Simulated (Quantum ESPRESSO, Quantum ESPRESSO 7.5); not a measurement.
# H-GeGe-H chair, 1 layer, stepped through the field along the normal

Wanted: a table for H-GeGe-H chair, 1 layer against the field along the normal, and what can be fitted to it.

Main program and level: Quantum ESPRESSO 7.5; plane-wave DFT, PBE, GBRV ultrasoft pseudopotentials (geometry by pw.x at PBE-D3(BJ), GBRV ultrasoft).

## (1) The structure

The cell holds 4 atoms: 2 H and 2 Ge. Its edges and angles: a = 3.960 Å, b = 3.960 Å, c = 20.820 Å, α = 90.0°, β = 90.0°, γ = 120.0°. Vacuum lies along c.

Set-up: Cell and atoms are relaxed without a field with a D3(BJ) correction and then held. Sawtooth field with dipole correction, 17 Å of vacuum in the starting cell, Fermi-Dirac smearing of 0.002 Ry; bands along a path at each field.

Members -0.05, 0.1, -0.1, 0.2, -0.2, 0.3 and -0.3 took the same steps and show in the table alone.

This sheet is a model structure: its symmetry is held, and its stability is not tested here.

## (2) Relaxing cell and ions of the reference

What the set-up leaves free in this member is relaxed.

ref.relax.in

```
&control
  prefix = 'ref.relax'
  outdir = './out'
  pseudo_dir = './pseudo'
  nstep = 80
  forc_conv_thr = 0.0004
  calculation = 'vc-relax'
  etot_conv_thr = 1e-06
/
&system
  ibrav = 0
  nat = 4
  ntyp = 2
  ecutwfc = 50
  ecutrho = 250
  vdw_corr = 'grimme-d3'
  dftd3_version = 4
  occupations = 'smearing'
  smearing = 'fd'
  degauss = 0.004
/
&electrons
  conv_thr = 1e-09
  mixing_beta = 0.4
  electron_maxstep = 120
  mixing_mode = 'plain'
/
&ions
/
&cell
  cell_dofree = '2Dxy'
  press_conv_thr = 0.3
/
ATOMIC_SPECIES
  H   1.0080  h_pbe_v1.4.uspp.F.UPF
  Ge  72.6300  ge_pbe_v1.4.uspp.F.UPF
CELL_PARAMETERS angstrom
  3.96000000000000 0.00000000000000 0.00000000000000
  -1.98000000000000 3.42946059898638 0.00000000000000
  0.00000000000000 0.00000000000000 20.82000000000000
ATOMIC_POSITIONS crystal
  H   0.666666666700 0.333333333300 0.408261287224
  Ge  0.666666666700 0.333333333300 0.480787704131
  Ge  0.333333333300 0.666666666700 0.519212295869
  H   0.333333333300 0.666666666700 0.591738712776
K_POINTS automatic
  12 12 1 0 0 0
```

Command:

```
$ OMP_NUM_THREADS=1 mpirun -n 4 pw.x -nk 4 -in ref.relax.in > ref.relax.out
```

The program printed:

```text
Program PWSCF v.7.5 starts
[citation notice left out]

     Parallel version (MPI & OpenMP), running on       4 processor cores
     Number of MPI processes:                 4
     Threads/MPI process:                     1

     MPI processes distributed on     1 nodes
[...]
Current dimensions of program PWSCF are:
     Max number of different atomic species (ntypx) = 10
     Max number of k-points (npk) =  40000
     Max angular momentum in pseudopotentials (lmaxx) =  4
     Message from routine setup:
     using ibrav=0 with symmetry is DISCOURAGED, use correct ibrav instead

     K-points division:     npool     =       4
     Subspace diagonalization in iterative solution of the eigenvalue problem:
     a serial algorithm will be used

     G-vector sticks info
     --------------------
     sticks:   dense  smooth     PW     G-vecs:    dense   smooth      PW
     Sum         955     769    223               127357    91113   14237

     Using Slab Decomposition

     bravais-lattice index     =            0
     lattice parameter (alat)  =       7.4833  a.u.
     unit-cell volume          =    1908.0877 (a.u.)^3
     number of atoms/cell      =            4
     number of atomic types    =            2
     number of electrons       =        30.00
     number of Kohn-Sham states=           19
     kinetic-energy cutoff     =      50.0000  Ry
     charge density cutoff     =     250.0000  Ry
     scf convergence threshold =      1.0E-09
     mixing beta               =       0.4000
     number of iterations used =            8  plain     mixing
     energy convergence thresh.=      1.0E-06
     force convergence thresh. =      4.0E-04
     press convergence thresh. =      3.0E-01
     Exchange-correlation=  SLA  PW   PBX  PBC
                           (   1   4   3   4   0   0   0)
     nstep                     =           80

     celldm(1)=   7.483315  celldm(2)=   0.000000  celldm(3)=   0.000000
     celldm(4)=   0.000000  celldm(5)=   0.000000  celldm(6)=   0.000000

     crystal axes: (cart. coord. in units of alat)
               a(1) = (   1.000000   0.000000   0.000000 )
               a(2) = (  -0.500000   0.866025   0.000000 )
               a(3) = (   0.000000   0.000000   5.257576 )

     reciprocal axes: (cart. coord. in units 2 pi/alat)
               b(1) = (  1.000000  0.577350 -0.000000 )
               b(2) = (  0.000000  1.154701  0.000000 )
               b(3) = (  0.000000 -0.000000  0.190202 )

     PseudoPot. # 1 for H  read from file:
     ./pseudo/h_pbe_v1.4.uspp.F.UPF
     Pseudo is Ultrasoft, Zval =  1.0
     Generated by new atomic code, or converted to UPF format
     Using radial grid of  615 points,  2 beta functions with:
                l(1) =   0
                l(2) =   0
     Q(r) pseudized with  8 coefficients,  rinner =    0.700

     PseudoPot. # 2 for Ge read from file:
     ./pseudo/ge_pbe_v1.4.uspp.F.UPF
     Pseudo is Ultrasoft + core correction, Zval = 14.0
     Generated by new atomic code, or converted to UPF format
     Using radial grid of  873 points,  6 beta functions with:
                l(1) =   0
                l(2) =   0
                l(3) =   1
                l(4) =   1
                l(5) =   2
                l(6) =   2
     Q(r) pseudized with  8 coefficients,  rinner =    1.400   1.400   1.400
                                                       1.400   1.400

     atomic species   valence    mass     pseudopotential
     H                 1.00     1.00800     H ( 1.00)
     Ge               14.00    72.63000     Ge( 1.00)

     12 Sym. Ops., with inversion, found

   Cartesian axes

     site n.     atom                  positions (alat units)
         1        H      tau(   1) = (   0.5000000   0.2886751   2.1464646  )
         2        Ge     tau(   2) = (   0.5000000   0.2886751   2.5277778  )
         3        Ge     tau(   3) = (  -0.0000000   0.5773503   2.7297980  )
         4        H      tau(   4) = (  -0.0000000   0.5773503   3.1111111  )

     --------------------------------------------
     DFT-D3 Dispersion Correction (3-body terms):
     --------------------------------------------
       Reference C6 values for interpolation:

         atom   Coordination number   C6
         H          0.912             6.05
         H          0.000            15.18
         Ge         0.000           727.09
         Ge         0.943           633.70
         Ge         1.945           573.31
         Ge         2.919           459.90
         Ge         3.897           360.58

       Values used:

         atom   Coordination number  R0_AB[au]  C6      C8
         H          0.985            2.062      6.20     74.89
         Ge         3.962            3.649    361.76  33319.24
         Ge         3.962            3.649    361.76  33319.24
         H          0.985            2.062      6.20     74.89

         Molecular C6 ( Ry / a.u.^6 ) =      1847.80

     number of k points=    19  Fermi-Dirac smearing, width (Ry)=  0.0040
                       cart. coord. in units 2pi/alat
        k(    1) = (   0.0000000   0.0000000   0.0000000), wk =   0.0138889
        k(    2) = (   0.0000000   0.0962250   0.0000000), wk =   0.0833333
        k(    3) = (   0.0000000   0.1924501   0.0000000), wk =   0.0833333
        k(    4) = (   0.0000000   0.2886751   0.0000000), wk =   0.0833333
        k(    5) = (   0.0000000   0.3849002   0.0000000), wk =   0.0833333
        k(    6) = (   0.0000000   0.4811252   0.0000000), wk =   0.0833333
        k(    7) = (   0.0000000  -0.5773503   0.0000000), wk =   0.0416667
        k(    8) = (   0.0833333   0.1443376   0.0000000), wk =   0.0833333
        k(    9) = (   0.0833333   0.2405626   0.0000000), wk =   0.1666667
        k(   10) = (   0.0833333   0.3367877   0.0000000), wk =   0.1666667
[...]
k(   19) = (   0.3333333   0.5773503   0.0000000), wk =   0.0277778

     Dense  grid:   127357 G-vectors     FFT dimensions: (  40,  40, 200)

     Smooth grid:    91113 G-vectors     FFT dimensions: (  36,  36, 180)

     Estimated max dynamical RAM per process >     208.77 MB

     Estimated total dynamical RAM >     741.78 MB

     Initial potential from superposition of free atoms

     starting charge      29.9982, renormalised to      30.0000

     negative rho (up, down):  2.420E-04 0.000E+00
     Starting wfcs are   20 randomized atomic wfcs

     total cpu time spent up to now is        2.5 secs

     per-process dynamical memory:   102.5 Mb

     Self-consistent Calculation

     iteration #  1     ecut=    50.00 Ry     beta= 0.40
[...]
new conv_thr            =       0.0000000002 Ry

     new unit-cell volume =   1916.68934 a.u.^3 (   284.02406 Ang^3 )
     density =      0.86105 g/cm^3

CELL_PARAMETERS (angstrom)
   3.968915794   0.000000000   0.000000000
  -1.984457897   3.437181903   0.000000000
   0.000000000   0.000000000  20.820000000

ATOMIC_POSITIONS (crystal)
H                0.6666666667        0.3333333333        0.4074226875
Ge               0.6666666667        0.3333333333        0.4817138568
Ge               0.3333333333        0.6666666667        0.5182861432
H                0.3333333333        0.6666666667        0.5925773125

[...]
NEW-OLD atomic charge density approx. for the potential
     New effective cutoffs (rho, wfc):  249.96   49.98

     negative rho (up, down):  4.800E-04 0.000E+00

     total cpu time spent up to now is       25.3 secs

     per-process dynamical memory:   109.8 Mb

     Self-consistent Calculation

     iteration #  1     ecut=    50.00 Ry     beta= 0.40
     Davidson diagonalization with overlap
     ethr =  1.00E-06,  avg # of iterations =  4.0

     Threshold (ethr) on eigenvalues was too large:
     Diagonalizing with lowered threshold

     Davidson diagonalization with overlap
     ethr =  5.48E-08,  avg # of iterations =  2.0

     negative rho (up, down):  4.780E-04 0.000E+00

     total cpu time spent up to now is       27.7 secs

     total energy              =    -429.62848786 Ry
     estimated scf accuracy    <       0.00001634 Ry

[...]
iteration #  6     ecut=    50.00 Ry     beta= 0.40
[...]
negative rho (up, down):  4.761E-04 0.000E+00

[...]
End of self-consistent calculation

[...]
the Fermi energy is    -1.8933 ev

!    total energy              =    -429.62848889 Ry
     estimated scf accuracy    <          3.8E-11 Ry
     smearing contrib. (-TS)   =      -0.00000001 Ry
     internal energy E=F+TS    =    -429.62848889 Ry

     The total energy is F=E-TS. E is the sum of the following terms:
     one-electron contribution =   -1443.15296074 Ry
     hartree contribution      =     737.18495730 Ry
     xc contribution           =    -117.99718264 Ry
     ewald contribution        =     394.36231613 Ry
     DFT-D3 Dispersion         =      -0.02561894 Ry

     convergence has been achieved in   6 iterations

     negative rho (up, down):  4.761E-04 0.000E+00

     Forces acting on atoms (cartesian axes, Ry/au):

     atom    1 type  1   force =     0.00000000   -0.00000000   -0.00091330
     atom    2 type  2   force =     0.00000000    0.00000000   -0.00203856
     atom    3 type  2   force =     0.00000000    0.00000000    0.00203856
     atom    4 type  1   force =    -0.00000000    0.00000000    0.00091330

     Total force =     0.003159     Total SCF correction =     0.000041

     Computing stress (Cartesian axis) and pressure

     negative rho (up, down):  4.761E-04 0.000E+00
          total   stress  (Ry/bohr**3)                   (kbar)     P=        4.02
   0.00003911  -0.00000000   0.00000000            5.75       -0.00        0.00
  -0.00000000   0.00003911   0.00000000           -0.00        5.75        0.00
   0.00000000   0.00000000   0.00000381            0.00        0.00        0.56

     Energy error            =      3.0E-04 Ry
     Gradient error          =      2.0E-03 Ry/Bohr
     Cell gradient error     =      5.8E+00 kbar

     number of scf cycles    =   3
     number of bfgs steps    =   2

     enthalpy           old  =    -429.6281897812 Ry
     enthalpy           new  =    -429.6284888937 Ry

     CASE: enthalpy          _new < enthalpy          _old

     new trust radius        =       0.0257152286 bohr
     new conv_thr            =            5.1E-11 Ry

     new unit-cell volume =   1927.96400 a.u.^3 (   285.69479 Ang^3 )
     density =      0.85601 g/cm^3

CELL_PARAMETERS (angstrom)
   3.980571979  -0.000000000   0.000000000
  -1.990285989   3.447276455   0.000000000
   0.000000000   0.000000000  20.820000000

ATOMIC_POSITIONS (crystal)
H                0.6666666667        0.3333333333        0.4071407475
Ge               0.6666666667        0.3333333333        0.4818329596
Ge               0.3333333333        0.6666666667        0.5181670404
H                0.3333333333        0.6666666667        0.5928592525

[...]
NEW-OLD atomic charge density approx. for the potential
     New effective cutoffs (rho, wfc):  249.96   49.98

     negative rho (up, down):  4.847E-04 0.000E+00

     total cpu time spent up to now is       34.8 secs

     per-process dynamical memory:   109.8 Mb

[...]
!    total energy              =    -429.62882552 Ry
[...]
Total force =     0.010173     Total SCF correction =     0.000014
[...]
number of bfgs steps    =   3
[...]
new trust radius        =       0.0282867514 bohr
[...]
!    total energy              =    -429.62911360 Ry
[...]
Total force =     0.012424     Total SCF correction =     0.000020
[...]
number of bfgs steps    =   4
[...]
new trust radius        =       0.0424301272 bohr
[...]
!    total energy              =    -429.62943119 Ry
[...]
Total force =     0.010468     Total SCF correction =     0.000020
[...]
number of bfgs steps    =   5
[...]
new trust radius        =       0.0320690402 bohr
[...]
!    total energy              =    -429.62957541 Ry
[...]
Total force =     0.006274     Total SCF correction =     0.000003
[...]
number of bfgs steps    =   6
[...]
new trust radius        =       0.0094795886 bohr
[...]
!    total energy              =    -429.62962212 Ry
[...]
Total force =     0.004961     Total SCF correction =     0.000048
[...]
number of bfgs steps    =   7
[...]
new trust radius        =       0.0104264612 bohr
[...]
!    total energy              =    -429.62967383 Ry
[...]
Total force =     0.005356     Total SCF correction =     0.000002
[...]
number of bfgs steps    =   8
[...]
new trust radius        =       0.0110806559 bohr
[...]
!    total energy              =    -429.62971573 Ry
[...]
Total force =     0.004971     Total SCF correction =     0.000029
[...]
number of bfgs steps    =   9
[...]
new trust radius        =       0.0070869596 bohr
[...]
!    total energy              =    -429.62973760 Ry
[...]
Total force =     0.002508     Total SCF correction =     0.000004
[...]
number of bfgs steps    =  10
[...]
new trust radius        =       0.0026693261 bohr
[...]
Self-consistent Calculation

     iteration #  1     ecut=    50.00 Ry     beta= 0.40
     Davidson diagonalization with overlap
     ethr =  1.00E-06,  avg # of iterations =  2.9

     Threshold (ethr) on eigenvalues was too large:
     Diagonalizing with lowered threshold

     Davidson diagonalization with overlap
     ethr =  2.33E-09,  avg # of iterations =  3.9

     negative rho (up, down):  4.722E-04 0.000E+00

     total cpu time spent up to now is      113.2 secs

     total energy              =    -429.62974173 Ry
     estimated scf accuracy    <       0.00000050 Ry

[...]
iteration #  5     ecut=    50.00 Ry     beta= 0.40
[...]
negativ
[key lines of the parts left out:]
total energy              =    -429.62974175 Ry
the Fermi energy is    -2.2208 ev
```

Wall time 2.4 min (4 MPI ranks of AMD EPYC 9R14 (Zen 4), shared host); peak memory 0.93 GiB; 9.6 min of CPU time.

Relaxation path:

```csv
step,energy less that of the first step (eV),largest force (eV/Å),volume (Å³)
1,0.0000,0.7391,282.75
2,-0.0238,0.1584,283.23
3,-0.0278,0.0524,284.02
4,-0.0324,0.1593,285.69
5,-0.0363,0.1716,287.54
6,-0.0406,0.1591,290.31
7,-0.0426,0.1140,292.42
8,-0.0432,0.0693,293.05
9,-0.0439,0.0967,293.47
10,-0.0445,0.0868,293.85
11,-0.0448,0.0392,294.11
12,-0.0449,0.0066,294.18
13,-0.0449,0.0007,294.18
14,-0.0461,0.0007,294.18
```

```csv
cell as run,before,after,change
a (Å),3.960,4.039,+2.0 %
b (Å),3.960,4.039,+2.0 %
```

The atoms that moved most (Å, along periodic axes as changes of fractional coordinates times the final cell, across vacuum about the mean position):

```csv
atom,dx,dy,dz,length
Ge3,0.000,0.000,-0.029,0.029
Ge2,0.000,0.000,0.029,0.029
H4,0.000,0.000,0.011,0.011
H1,0.000,0.000,-0.011,0.011
```

 The last row is no step: it is a fresh SCF in the final cell with a new plane-wave basis, -1 meV from the row before.

Numbers from this step:

```
free energy  : -5845.4117 eV
Fermi energy : -2.233 eV
```

[end of part 1 of 4]

[Logs are printed without paths, hosts, clocks, repeated set-up lines and the standing remarks that a program may print on its own settings, such as how far it seeks lower states.]

[Hosts, paths, dates, database ids (printed as entryN), source tags and the programs' standing remarks are cut or masked in the printed files.]

[Maps of the electrostatic potential energy from the unnamed code leave out the sawtooth potential of an applied field or a dipole correction, so their vacuum need not be flat; planar profiles and work functions include it.]
